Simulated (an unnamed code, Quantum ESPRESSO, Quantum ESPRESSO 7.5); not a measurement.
# vacuum gap of 4.0 Å between two Al(100) faces: ballistic transmission

Aim: the zero-bias transmission with pwcond for this junction: vacuum gap of 4.0 Å between two Al(100) faces.

Calculated with Quantum ESPRESSO 7.5; plane-wave DFT, PBE, GBRV ultrasoft pseudopotentials (cross-check by the unnamed code with PAW datasets).

## Step 1: The structure

The cell holds 12 atoms: 12 Al. Cell: a = 2.857 Å, b = 2.857 Å, c = 26.220 Å, α = 90.0°, β = 90.0°, γ = 90.0°. It derives from Al. Regions: left lead, 6 atoms (6 Al); right lead, 6 atoms (6 Al). The structure is stacked along c, and the current runs across the ab planes.

## Step 2: Ground state

One periodic cell holds a stretch of lead, the junction and more lead; the atoms stay as built.

The input, scf.in:

```
&control
  prefix = 'scf'
  outdir = './out'
  pseudo_dir = './pseudo'
  calculation = 'scf'
  tprnfor = .true.
/
&system
  ibrav = 0
  nat = 12
  ntyp = 1
  ecutwfc = 40
  ecutrho = 200
  occupations = 'smearing'
  smearing = 'mv'
  degauss = 0.01
/
&electrons
  conv_thr = 1e-07
  mixing_beta = 0.25
  electron_maxstep = 120
  mixing_mode = 'local-TF'
/
ATOMIC_SPECIES
  Al  26.9815  al_pbe_v1.uspp.F.UPF
CELL_PARAMETERS angstrom
  2.85671139599365 0.00000000000000 0.00000000000000
  0.00000000000000 2.85671139599365 0.00000000000000
  0.00000000000000 0.00000000000000 26.22000000000000
ATOMIC_POSITIONS crystal
  Al  0.000000000000 0.000000000000 0.000000000000
  Al  0.500000000000 0.500000000000 0.077040427155
  Al  0.000000000000 0.000000000000 0.154080854310
  Al  0.500000000000 0.500000000000 0.231121281465
  Al  0.000000000000 0.000000000000 0.308161708619
  Al  0.500000000000 0.500000000000 0.385202135774
  Al  0.000000000000 0.000000000000 0.537757437071
  Al  0.500000000000 0.500000000000 0.614797864226
  Al  0.000000000000 0.000000000000 0.691838291381
  Al  0.500000000000 0.500000000000 0.768878718535
  Al  0.000000000000 0.000000000000 0.845919145690
  Al  0.500000000000 0.500000000000 0.922959572845
K_POINTS automatic
  8 8 1 0 0 0
```

Command:

```console
$ OMP_NUM_THREADS=1 mpirun -n 2 pw.x -nk 2 -in scf.in > scf.out
```

What it wrote:

```text
Program PWSCF v.7.5 starts
[citation notice left out]

     Parallel version (MPI & OpenMP), running on       2 processor cores
     Number of MPI processes:                 2
     Threads/MPI process:                     1

     MPI processes distributed on     1 nodes
[...]
Current dimensions of program PWSCF are:
     Max number of different atomic species (ntypx) = 10
     Max number of k-points (npk) =  40000
     Max angular momentum in pseudopotentials (lmaxx) =  4
     Message from routine setup:
     using ibrav=0 with symmetry is DISCOURAGED, use correct ibrav instead

     K-points division:     npool     =       2
     Subspace diagonalization in iterative solution of the eigenvalue problem:
     a serial algorithm will be used

     G-vector sticks info
     --------------------
     sticks:   dense  smooth     PW     G-vecs:    dense   smooth      PW
     Sum         465     373    121                68791    49355    8905

     Using Slab Decomposition

     bravais-lattice index     =            0
     lattice parameter (alat)  =       5.3984  a.u.
     unit-cell volume          =    1443.9828 (a.u.)^3
     number of atoms/cell      =           12
     number of atomic types    =            1
     number of electrons       =        36.00
     number of Kohn-Sham states=           22
     kinetic-energy cutoff     =      40.0000  Ry
     charge density cutoff     =     200.0000  Ry
     scf convergence threshold =      1.0E-07
     mixing beta               =       0.2500
     number of iterations used =            8  local-TF  mixing
     Exchange-correlation= SLA  PW   PBE  PBE
                           (   1   4   3   4   0   0   0)

     celldm(1)=   5.398402  celldm(2)=   0.000000  celldm(3)=   0.000000
     celldm(4)=   0.000000  celldm(5)=   0.000000  celldm(6)=   0.000000

     crystal axes: (cart. coord. in units of alat)
               a(1) = (   1.000000   0.000000   0.000000 )
               a(2) = (   0.000000   1.000000   0.000000 )
               a(3) = (   0.000000   0.000000   9.178386 )

     reciprocal axes: (cart. coord. in units 2 pi/alat)
               b(1) = (  1.000000  0.000000  0.000000 )
               b(2) = (  0.000000  1.000000  0.000000 )
               b(3) = (  0.000000  0.000000  0.108952 )

     PseudoPot. # 1 for Al read from file:
     ./pseudo/al_pbe_v1.uspp.F.UPF
     Pseudo is Ultrasoft + core correction, Zval =  3.0
     Generated by new atomic code, or converted to UPF format
     Using radial grid of  893 points,  3 beta functions with:
                l(1) =   0
                l(2) =   1
                l(3) =   2
     Q(r) pseudized with  8 coefficients,  rinner =    0.900   0.900   0.900
                                                       0.900   0.900

     atomic species   valence    mass     pseudopotential
     Al                3.00    26.98150     Al( 1.00)

      8 Sym. Ops. (no inversion) found

   Cartesian axes

     site n.     atom                  positions (alat units)
         1        Al     tau(   1) = (   0.0000000   0.0000000   0.0000000  )
         2        Al     tau(   2) = (   0.5000000   0.5000000   0.7071068  )
         3        Al     tau(   3) = (   0.0000000   0.0000000   1.4142136  )
         4        Al     tau(   4) = (   0.5000000   0.5000000   2.1213203  )
         5        Al     tau(   5) = (   0.0000000   0.0000000   2.8284271  )
         6        Al     tau(   6) = (   0.5000000   0.5000000   3.5355339  )
         7        Al     tau(   7) = (   0.0000000   0.0000000   4.9357454  )
         8        Al     tau(   8) = (   0.5000000   0.5000000   5.6428521  )
         9        Al     tau(   9) = (   0.0000000   0.0000000   6.3499589  )
        10        Al     tau(  10) = (   0.5000000   0.5000000   7.0570657  )
        11        Al     tau(  11) = (   0.0000000   0.0000000   7.7641725  )
        12        Al     tau(  12) = (   0.5000000   0.5000000   8.4712793  )

     number of k points=    15  Marzari-Vanderbilt smearing, width (Ry)=  0.0100
                       cart. coord. in units 2pi/alat
        k(    1) = (   0.0000000   0.0000000   0.0000000), wk =   0.0312500
        k(    2) = (   0.0000000   0.1250000   0.0000000), wk =   0.1250000
        k(    3) = (   0.0000000   0.2500000   0.0000000), wk =   0.1250000
        k(    4) = (   0.0000000   0.3750000   0.0000000), wk =   0.1250000
        k(    5) = (   0.0000000  -0.5000000   0.0000000), wk =   0.0625000
        k(    6) = (   0.1250000   0.1250000   0.0000000), wk =   0.1250000
        k(    7) = (   0.1250000   0.2500000   0.0000000), wk =   0.2500000
        k(    8) = (   0.1250000   0.3750000   0.0000000), wk =   0.2500000
        k(    9) = (   0.1250000  -0.5000000   0.0000000), wk =   0.1250000
        k(   10) = (   0.2500000   0.2500000   0.0000000), wk =   0.1250000
[...]
k(   15) = (  -0.5000000  -0.5000000   0.0000000), wk =   0.0312500

     Dense  grid:    68791 G-vectors     FFT dimensions: (  25,  25, 225)

     Smooth grid:    49355 G-vectors     FFT dimensions: (  24,  24, 200)

     Estimated max dynamical RAM per process >     117.11 MB

     Estimated total dynamical RAM >     217.43 MB

     Initial potential from superposition of free atoms

     starting charge      35.9704, renormalised to      36.0000
     Starting wfcs are   48 randomized atomic wfcs

     total cpu time spent up to now is        2.8 secs

     per-process dynamical memory:    68.9 Mb

     Self-consistent Calculation

     iteration #  1     ecut=    40.00 Ry     beta= 0.25
     Davidson diagonalization with overlap
     ethr =  1.00E-02,  avg # of iterations =  2.6

     total cpu time spent up to now is        7.6 secs

     total energy              =     -80.45268659 Ry
     estimated scf accuracy    <       0.87652320 Ry

     iteration #  2     ecut=    40.00 Ry     beta= 0.25
[...]
total energy              =     -80.39305155 Ry
     estimated scf accuracy    <       0.60344117 Ry

     iteration #  3     ecut=    40.00 Ry     beta= 0.25
[...]
total energy              =     -80.42083613 Ry
     estimated scf accuracy    <       0.00702293 Ry

     iteration #  4     ecut=    40.00 Ry     beta= 0.25
[...]
total energy              =     -80.42417036 Ry
     estimated scf accuracy    <       0.01438804 Ry

     iteration #  5     ecut=    40.00 Ry     beta= 0.25
[...]
negative rho (up, down):  1.349E-06 0.000E+00

[...]
total energy              =     -80.42352826 Ry
     estimated scf accuracy    <       0.01179886 Ry

     iteration #  6     ecut=    40.00 Ry     beta= 0.25
[...]
negative rho (up, down):  1.162E-05 0.000E+00

[...]
total energy              =     -80.42343469 Ry
     estimated scf accuracy    <       0.00365333 Ry

     iteration #  7     ecut=    40.00 Ry     beta= 0.25
[...]
negative rho (up, down):  6.194E-06 0.000E+00

[...]
total energy              =     -80.42370021 Ry
     estimated scf accuracy    <       0.00165889 Ry

     iteration #  8     ecut=    40.00 Ry     beta= 0.25
[...]
total energy              =     -80.42360049 Ry
     estimated scf accuracy    <       0.00087418 Ry

     iteration #  9     ecut=    40.00 Ry     beta= 0.25
[...]
total energy              =     -80.42372504 Ry
     estimated scf accuracy    <       0.00019291 Ry

     iteration # 10     ecut=    40.00 Ry     beta= 0.25
[...]
total energy              =     -80.42369158 Ry
     estimated scf accuracy    <       0.00111042 Ry

     iteration # 11     ecut=    40.00 Ry     beta= 0.25
[...]
total energy              =     -80.42365174 Ry
     estimated scf accuracy    <       0.00042240 Ry

     iteration # 12     ecut=    40.00 Ry     beta= 0.25
[...]
total energy              =     -80.42368491 Ry
     estimated scf accuracy    <       0.00002378 Ry

     iteration # 13     ecut=    40.00 Ry     beta= 0.25
[...]
total energy              =     -80.42368489 Ry
     estimated scf accuracy    <       0.00002517 Ry

     iteration # 14     ecut=    40.00 Ry     beta= 0.25
[...]
total energy              =     -80.42368442 Ry
     estimated scf accuracy    <       0.00001439 Ry

     iteration # 15     ecut=    40.00 Ry     beta= 0.25
[...]
total energy              =     -80.42368424 Ry
     estimated scf accuracy    <       0.00000398 Ry

     iteration # 16     ecut=    40.00 Ry     beta= 0.25
[...]
total energy              =     -80.42368452 Ry
     estimated scf accuracy    <       0.00000012 Ry

     iteration # 17     ecut=    40.00 Ry     beta= 0.25
[...]
total energy              =     -80.42368456 Ry
     estimated scf accuracy    <       0.00000021 Ry

     iteration # 18     ecut=    40.00 Ry     beta= 0.25
[...]
total energy              =     -80.42368455 Ry
     estimated scf accuracy    <       0.00000025 Ry

     iteration # 19     ecut=    40.00 Ry     beta= 0.25
[...]
End of self-consistent calculation

          k = 0.0000 0.0000 0.0000 (  6251 PWs)   bands (ev):

    -4.1034  -3.9043  -3.6074  -3.1825  -2.7050  -2.0254  -1.3251  -0.4019
     0.4108   1.6238   2.4721   4.2124   4.3156   6.7565   7.5087   9.8677
    10.3242  12.6315  12.6316  12.8040  12.8040  13.0616

          k = 0.0000 0.1250 0.0000 (  6217 PWs)   bands (ev):

    -3.8201  -3.6213  -3.3248  -2.9006  -2.4238  -1.7454  -1.0461  -0.1245
     0.6871   1.8974   2.7449   4.4776   4.5859   7.0143   7.7615   9.1478
     9.3370   9.5373   9.9441  10.1832  10.4166  10.6259

          k = 0.0000 0.2500 0.0000 (  6199 PWs)   bands (ev):

    -2.9730  -2.7750  -2.4799  -2.0577  -1.5833  -0.9083  -0.2121   0.7044
     1.5128   2.7143   3.5579   5.2703   5.3422   5.8232   5.9609   6.2484
     6.6465   7.0989   7.7382   7.8412   8.4155   8.6114

          k = 0.0000 0.3750 0.0000 (  6161 PWs)   bands (ev):

    -1.5707  -1.3743  -1.0815  -0.6629  -0.1924   0.4764   1.1672   2.0722
     2.8263   2.8576   3.0338   3.3023   3.7300   4.0853   4.1839   4.8075
     4.9432   5.5056   6.3618   6.6310   6.7130   7.2240

          k = 0.0000-0.5000 0.0000 (  6170 PWs)   bands (ev):

     0.3710   0.3710   0.5650   0.5650   0.8541   0.8541   1.2663   1.2663
     1.7298   1.7298   2.3992   2.3992   3.0925   3.0925   3.9801   3.9801
     4.7794   4.7794   5.9463   5.9463   6.8011   6.8011

          k = 0.1250 0.1250 0.0000 (  6205 PWs)   bands (ev):

    -3.5372  -3.3387  -3.0427  -2.6192  -2.1432  -1.4659  -0.7676   0.1523
     0.9629   2.1705   3.0172   4.7427   4.8554   7.2739   8.0206   8.8390
     9.0231   9.2990   9.6875  10.1315  10.2036  10.3300

[...]
the Fermi energy is     7.0246 ev

!    total energy              =     -80.42368449 Ry
     estimated scf accuracy    <       0.00000007 Ry
     smearing contrib. (-TS)   =      -0.00094947 Ry
     internal energy E=F+TS    =     -80.42273502 Ry

     The total energy is F=E-TS. E is the sum of the following terms:
     one-electron contribution =       9.01735607 Ry
     hartree contribution      =      12.32447428 Ry
     xc contribution           =     -51.31588570 Ry
     ewald contribution        =     -50.44867968 Ry

     convergence has been achieved in  19 iterations

     Forces acting on atoms (cartesian axes, Ry/au):

     atom    1 type  1   force =     0.00000000    0.00000000    0.00572033
     atom    2 type  1   force =     0.00000000    0.00000000   -0.00081294
     atom    3 type  1   force =     0.00000000    0.00000000   -0.00469170
     atom    4 type  1   force =     0.00000000    0.00000000    0.00556481
     atom    5 type  1   force =     0.00000000    0.00000000   -0.00573992
     atom    6 type  1   force =     0.00000000    0.00000000    0.00934530
     atom    7 type  1   force =     0.00000000    0.00000000   -0.00932221
     atom    8 type  1   force =     0.00000000    0.00000000    0.00569366
     atom    9 type  1   force =     0.00000000    0.00000000   -0.00554142
     atom   10 type  1   force =     0.00000000    0.00000000    0.00471531
     atom   11 type  1   force =     0.00000000    0.00000000    0.00076610
     atom   12 type  1   force =     0.00000000    0.00000000   -0.00569733

     Total force =     0.020297     Total SCF correction =     0.000451

[...]
=------------------------------------------------------------------------------=
   JOB DONE.
=------------------------------------------------------------------------------=
```

Wall time 31 min (2 MPI ranks of Arm Neoverse N1, shared host); peak memory 0.27 GiB; 4.2 min of CPU time.

Numbers from this step:

- free energy: -1094.2200 eV
- Fermi energy: 7.025 eV

The run needed 19 iterations to bring the estimated error under 1e-07 Ry; the largest force on any atom, held or free, is 0.24 eV/Å.

[end of part 1 of 4]

[Logs are printed without paths, hosts, clocks, repeated set-up lines and the standing remarks that a program may print on its own settings, such as how far it seeks lower states.]

[Hosts, paths, dates, database ids (printed as entryN), source tags and the programs' standing remarks are cut or masked in the printed files.]

[Maps of the electrostatic potential energy from the unnamed code leave out the sawtooth potential of an applied field or a dipole correction, so their vacuum need not be flat; planar profiles and work functions include it.]
